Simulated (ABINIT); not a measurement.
```json
{"subject": "InF (Pm-3m): from the cell to the phonon bands", "lattice_ang": [[3.2715, 0.0, 0.0], [0.0, 3.2715, 0.0], [0.0, 0.0, 3.2715]], "atoms": [["In", 0.0, 0.0, 0.0], ["F", 0.5, 0.5, 0.5]], "method": "DFT PBEsol, scalar-relativistic, plane waves, PseudoDojo norm-conserving pseudopotentials", "program": "ABINIT 10.8.3", "settings_of_one_run": "cutoff 36 Ha, 4×4×4 k-mesh, nonlocal form spherical harmonics, Gaussian occupations, smearing width 0.01 Ha, tolvrs 1.00e-10, 4×4×4 q-mesh", "notes": "The structure was built from a prototype and need not be the compound’s stable phase. The program’s warnings: ASR/=0 not allowed with q/=0 => ASR reset to 0 locally \n. The base run prints -0.40 GPa, mostly the error of a finite basis; the relaxation, with a smoothed and higher cutoff, had brought the cell to rest. The most unstable solved mode lies at q = (0.5, 0.5, 0), on the zone boundary, so the distortion that it points to doubles the cell. These are harmonic frequencies at zero temperature: anharmonic shifts and linewidths and thermal expansion are left out. In a metal the frequencies hang on the k mesh and the smearing, most of all near Kohn anomalies.", "results": {"space_group_after_relaxation": "Pm-3m", "volume_per_atom": "17.5 Å³", "highest_optical_zone_centre_mode_no_lo_to_term": "-113.8 cm⁻¹", "q_mesh": "4×4×4", "lowest_mode_on_the_q_mesh_acoustic_ones_at_the_zone_centre_apart": "-121 cm⁻¹", "imaginary_modes_on_the_q_mesh": "yes"}}
```

Wall times in the study that this comes from, which may hold more runs than are used here (ABINIT, PBEsol, InF, 2 atoms), on shared hosts:

| run | k-mesh | cutoff | q-mesh | hardware | wall time |
| --- | --- | --- | --- | --- | --- |
| single point | 6×6×6 | 36 Ha | – | 2 MPI ranks of Intel Xeon at 2.70GHz | 24 s |
| relax cell and atoms | 6×6×6 | 36 Ha | – | 2 MPI ranks of Intel Xeon at 2.70GHz | 2 min |
| relax cell and atoms | 8×8×8 | 44 Ha | – | 2 MPI ranks of Intel Xeon at 2.70GHz | 2.5 min |
| single point | 8×8×8 | 36 Ha | – | 2 MPI ranks of Intel Xeon at 2.70GHz | 40 s |
| zone-centre linear response | 8×8×8 | 36 Ha | – | 2 MPI ranks of Intel Xeon at 2.70GHz | 2.1 min |
| single point | 4×4×4 | 36 Ha | – | 2 MPI ranks of Intel Xeon at 2.70GHz | 12 s |
| zone-centre linear response | 4×4×4 | 36 Ha | – | 2 MPI ranks of Intel Xeon at 2.70GHz | 29 s |
| phonons by linear response | 4×4×4 | 36 Ha | 4×4×4 | 2 MPI ranks of Intel Xeon at 2.70GHz | 26 min |
| phonon dispersion | 4×4×4 | 36 Ha | 4×4×4 | 1 thread of Intel Xeon at 2.70GHz | 0.69 s |
| phonon density of states | 4×4×4 | 36 Ha | 4×4×4 | 1 thread of Intel Xeon at 2.70GHz | 0.85 s |

Each time is that of one step. Some steps read the files of earlier runs, which need not all be listed here.

[Host names and launcher messages were left out of these logs when they were recorded.]

[Logs are printed without paths, hosts, clocks, repeated set-up lines and the standing remarks that a program may print on its own settings, such as how far it seeks lower states.]

[Hosts, paths, dates, database ids (printed as entryN), source tags and the programs' standing remarks are cut or masked in the printed files.]
